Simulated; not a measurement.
# Superlattices: InGa5As5P, InGa2As2P, In2GaAsP2 and In5GaAsP5 by DFT and G0W0, part 4 of 4

Aim: follow the gap through superlattices (InGa5As5P, InGa2As2P, In2GaAsP2 and In5GaAsP5).

PBEsol, HSE06 and G0W0, plane waves, PAW. Known limits of the many-body steps: not at the basis limit; mesh may overstate the screening; screening runs away on this mesh; no spin-orbit coupling; coarse k mesh.

So far. Step 14 (In5GaAsP5, (InP)5(GaAs)1 along [001]: PBEsol): The gap is direct, at Γ. Step 15 (In5GaAsP5, (InP)5(GaAs)1 along [001]: G0W0): The gap on the mesh goes from 0.42 eV to 0.99 eV, a correction of +0.57 eV. Between the two edge states, bare exchange in place of the xc potential would open the gap by 5.24 eV, and correlation takes back 4.67 eV.

## Step 16: In5GaAsP5, (InP)5(GaAs)1 along [001]: HSE06

This step: DFT, HSE06, plane waves, PAW; PAW set soft_1.

input.yaml reads:

```yaml
crystal:
  lattice:
    - [4.1332598782, 0.0, 0.0]
    - [0.0, 4.1253048562, 0.0]
    - [0.0, 0.0, 17.5367592594]
  atoms:
    - { symbol: In, position: [0.0, 0.0, 0.0409443277] }
    - { symbol: P, position: [0.5, 0.0, 0.1251862792] }
    - { symbol: In, position: [0.5, 0.5, 0.2098120849] }
    - { symbol: P, position: [0.0, 0.5, 0.2940255058] }
    - { symbol: In, position: [0.0, 0.0, 0.378538387] }
    - { symbol: P, position: [0.5, 0.0, 0.4627472475] }
    - { symbol: In, position: [0.5, 0.5, 0.5472457918] }
    - { symbol: P, position: [0.0, 0.5, 0.6314348115] }
    - { symbol: In, position: [0.0, 0.0, 0.7158660317] }
    - { symbol: P, position: [0.5, 0.0, 0.8007035066] }
    - { symbol: Ga, position: [0.5, 0.5, 0.8727902691] }
    - { symbol: As, position: [0.0, 0.5, 0.9499982473] }
kpoints:
  mp_grid: { grid: [4, 4, 2] }
  band_path:
    path:
      - [0.0, 0.0, 0.0]
      - [0.5, 0.0, 0.0]
      - [0.5, 0.5, 0.0]
      - [0.0, 0.5, 0.0]
      - [0.0, 0.0, 0.5]
      - [0.5, 0.0, 0.5]
      - [0.5, 0.5, 0.5]
      - [0.0, 0.5, 0.5]
    npoints: 1
hamiltonian:
  xc: hse06
  pseudopotentials: { kind: paw, paw: { folder: soft_1 } }
scf:
  occupations: { method: fixed }
  n_extra_bands: 8
output:
  eigenvalues: true
  write_density: true
  write_potential: true
  elf: true
  volumetric_format: npy
```

Run with:

```
$ dft run input.yaml --threads 3 --pin off --max-ram 92160MiB --backend cuda --events-out ev --progress --plain --runs-dir out --devices 1 --max-vram 13GiB
```

Numbers of over 12 decimals in the logs are rounded to 6 here.

What it wrote:

```text
[...]
GPUs: using 1 of 1 available (devices: 1).
[...]
GPU FFT provider: cuFFT
GPU libraries: cuBLAS 13.8.2, cuFFT 12.4.0, cuSOLVER 12.3.4
Crystal: 12 atoms, lattice volume = 299.019 Å³
Basis set: ecut = 420 eV, 5803 PW (Γ)
Bands: 67, of which v1, the nominal top of the filled ones, is band 59 counted from 1 (58 counted from 0)
Symmetry: 4 space group operations
[...]
k-points: 18 of 32
[...]
E sigma→0 (E₀):  -40434.253345 eV
Fermi energy:    6.740568 eV
[...]
--- Band table (eV; the first three rows and the last of 18) ---
  k-point 0: bands = [... 55 lower, 5.9620, 6.6465, 6.6632, 6.7406, 8.0496, 8.9544, 9.1353, 9.3046, ... 4 higher]
  k-point 1: bands = [... 55 lower, 6.3175, 6.3276, 6.4380, 6.5772, 8.7239, 8.9045, 9.1277, 9.1710, ... 4 higher]
  k-point 2: bands = [... 55 lower, 5.8636, 5.9086, 6.0241, 6.3939, 9.0643, 9.3372, 9.5902, 9.7960, ... 4 higher]
  k-point 17: bands = [... 55 lower, 3.8949, 3.9157, 4.0257, 4.0566, 9.3300, 9.4288, 9.4699, 9.6171, ... 4 higher]
[key lines of the parts left out:]
Free energy (F): -40434.253345 eV
```

The job ended after 67 s (1 × NVIDIA H100 80GB HBM3 (shared by 6 runs) with 3 threads of AMD EPYC 7R13 (Zen 3), shared host; peak memory 1.9 GiB).

Numbers from this step:

| Property | Result |
| --- | --- |
| gap | 1.309 eV |
| valence top at | Γ |
| conduction bottom at | Γ |
| least direct gap | 1.309 eV |

The gap stands +0.88 eV against PBEsol.

## Step 17: In5GaAsP5, (InP)5(GaAs)1 along [001]: PBEsol+SOC

This step: DFT, PBEsol with spin-orbit coupling, plane waves, PAW; PAW set soft_1.

Changes to input.yaml since step 16:

```diff
@@ -19,3 +19,3 @@
 kpoints:
-  mp_grid: { grid: [4, 4, 2] }
+  mp_grid: { grid: [6, 6, 2] }
   band_path:
@@ -32,7 +32,10 @@
 hamiltonian:
-  xc: hse06
-  pseudopotentials: { kind: paw, paw: { folder: soft_1 } }
+  xc: pbesol
+  pseudopotentials: { kind: paw_fr, paw: { folder: soft_1 }, xc_functional: pbe }
 scf:
-  occupations: { method: fixed }
-  n_extra_bands: 8
+  occupations: { method: fermi_dirac, width: 0.02 }
+  n_extra_bands: 16
+magnetization:
+  noncollinear: true
+  spin_orbit: true
 output:
```

What it wrote:

```text
[...]
GPUs: using 1 of 1 available (devices: 1).
[...]
GPU FFT provider: cuFFT
GPU libraries: cuBLAS 13.8.2, cuFFT 12.4.0, cuSOLVER 12.3.4
Crystal: 12 atoms, lattice volume = 299.019 Å³
Basis set: ecut = 420 eV, 5803 PW (Γ)
Bands: 134, of which v1, the nominal top of the filled ones, is band 118 counted from 1 (117 counted from 0)
[...]
k-point 0: bands = [... 114 lower, 6.9953, 6.9953, 7.0679, 7.0679, 7.4670, 7.4670, 8.5091, 8.5091, ... 12 higher]
  k-point 1: bands = [... 114 lower, 6.7556, 6.7556, 6.8796, 6.8796, 8.2570, 8.2570, 8.4283, 8.4283, ... 12 higher]
  k-point 2: bands = [... 114 lower, 6.3986, 6.4712, 6.8605, 6.8765, 8.6385, 8.6489, 8.8504, 8.8699, ... 12 higher]
  k-point 31: bands = [... 114 lower, 4.5010, 4.5010, 4.5442, 4.5442, 8.8838, 8.8838, 8.9956, 8.9956, ... 12 higher]
[key lines of the parts left out:]
SCF converged after 11 iterations
Magnetization: |M| = 0.0000 μB,  M = (+0.0000, +0.0000, +0.0000) μB
Free energy (F): -39896.021657 eV
Fermi energy:    7.267739 eV
```

It took 14 s on 1 × NVIDIA H100 80GB HBM3 (shared by 6 runs) with 3 threads; peak memory 2.1 GiB; 19 s of CPU time.

This step gave:

```yaml
gap: 0.3991 eV
valence_top_at: Γ
conduction_bottom_at: Γ
least_direct_gap: 0.3991 eV
```

The gap stands −0.03 eV against PBEsol.

## Step 18: The series together

Gaps in eV; G0W0 is the gap on the mesh, lowered by the amount that the mesh misses the start's edges, a rough step that assumes the same correction there; * marks bindings not settled in the k mesh.

```
                              member  atoms  space group  PBEsol  HSE06  spin-orbit change  G0W0  exciton binding  GW time
InGa5As5P, (InP)1(GaAs)5 along [001]     12         Pmm2    0.33   1.28              −0.07  1.05                -  3.6 min
InGa2As2P, (InP)2(GaAs)4 along [001]     12         Pmm2    0.32   1.24              −0.06  0.98                -  3.5 min
In2GaAsP2, (InP)4(GaAs)2 along [001]     12         Pmm2    0.36   1.25              −0.04  0.95                -  4.1 min
In5GaAsP5, (InP)5(GaAs)1 along [001]     12         Pmm2    0.43   1.31              −0.03  0.99                -  2.7 min
```

Where the band-edge states of (InP)1(GaAs)5 along [001] lie (the cut between layers is rough, so equal layers can differ by a few per cent):

Share of the window's density in each layer, cut midway between layers. Edge layer shares, by row:

```
         states  window from the valence top (eV)    InP   GaAs
   valence edge                        -0.08 to 0  0.157  0.843
conduction edge                      0.28 to 0.41  0.201  0.799
```

Where the band-edge states of (InP)2(GaAs)4 along [001] lie (the cut between layers is rough, so equal layers can differ by a few per cent):

Share of the window's density in each layer, cut midway between layers. Edge layer shares, by row:

```
         states  window from the valence top (eV)    InP   GaAs
   valence edge                        -0.08 to 0  0.254  0.746
conduction edge                       0.27 to 0.4  0.359  0.641
```

Where the band-edge states of (InP)4(GaAs)2 along [001] lie (the cut between layers is rough, so equal layers can differ by a few per cent):

Share of the window's density in each layer, cut midway between layers. Edge layer shares, by row:

```
         states  window from the valence top (eV)    InP   GaAs
   valence edge                        -0.08 to 0  0.502  0.498
conduction edge                      0.31 to 0.44  0.675  0.325
```

Where the band-edge states of (InP)5(GaAs)1 along [001] lie (the cut between layers is rough, so equal layers can differ by a few per cent):

Share of the window's density in each layer, cut midway between layers. Edge layer shares, by row:

```
         states  window from the valence top (eV)    InP   GaAs
   valence edge                        -0.08 to 0  0.769  0.231
conduction edge                      0.38 to 0.51  0.833  0.167
```

## Step 19: What came out

- InGa5As5P, (InP)1(GaAs)5 along [001]: PBEsol 0.33, HSE06 1.28, G0W0 1.05 eV
- InGa2As2P, (InP)2(GaAs)4 along [001]: PBEsol 0.32, HSE06 1.24, G0W0 0.98 eV
- In2GaAsP2, (InP)4(GaAs)2 along [001]: PBEsol 0.36, HSE06 1.25, G0W0 0.95 eV
- In5GaAsP5, (InP)5(GaAs)1 along [001]: PBEsol 0.43, HSE06 1.31, G0W0 0.99 eV

In words: G0W0 lies −0.31 to −0.30 eV from HSE06 over the members whose screening does not run away, a nearly fixed distance. Leaving out members whose screening runs away, the G0W0 correction on the mesh lies between +0.57 and +0.60 eV for the least gap; direct gaps can shift otherwise. The structures are generated and relaxed with symmetry kept; the mixed members are model cells. Bands and cutoff are finite, so the gap is not at the basis limit. The miss can reach some tenths of an eV and take either sign; the mesh is an error of its own. For (InP)1(GaAs)5 along [001]: the 4×4×2 mesh is coarse for this cell (its supercell is 16 Å along the shortest edge). The RPA ε∞ on it, from the PBEsol start, is 63.09, 88.23 and 136.75; such meshes misread the long-range screening, most where the gap is narrow. For (InP)1(GaAs)5 along [001] and (InP)2(GaAs)4 along [001]: on this mesh the RPA ε∞ passes 90, more than nearly any semiconductor shows; a coarse mesh does this where one point with a narrow direct gap carries much weight. The screening is then too strong, and the G0W0 gap should not be taken as the material's. The many-body steps are scalar-relativistic: spin-orbit coupling is not in them. For (InP)2(GaAs)4 along [001]: the 4×4×2 mesh is coarse for this cell (its supercell is 16 Å along the shortest edge). The RPA ε∞ on it, from the PBEsol start, is 53.56, 79.03 and 143.29; such meshes misread the long-range screening, most where the gap is narrow. For (InP)4(GaAs)2 along [001]: the 4×4×2 mesh is coarse for this cell (its supercell is 16 Å along the shortest edge). The RPA ε∞ on it, from the PBEsol start, is 38.84, 55.09 and 86.84; such meshes misread the long-range screening, most where the gap is narrow. For (InP)4(GaAs)2 along [001] and (InP)5(GaAs)1 along [001]: the RPA ε∞ on this mesh reaches over 25; with a narrow direct gap a coarse mesh can overstate it, and the correction is then too small.

[Paths, hosts, dates, memory and timing lines, banners, echoed tables and standing remarks are left out of the program output.]

[Logs are printed without paths, hosts, clocks, repeated set-up lines and the standing remarks that a program may print on its own settings, such as how far it seeks lower states.]

[Runs of the session that timed out or met a known fault of the program may be left out.]

[Cells called generated may have been cut or substituted from an entry of the Crystallography Open Database or the Materials Project.]

[Hosts, paths, dates, database ids (printed as entryN), source tags and the programs' standing remarks are cut or masked in the printed files.]
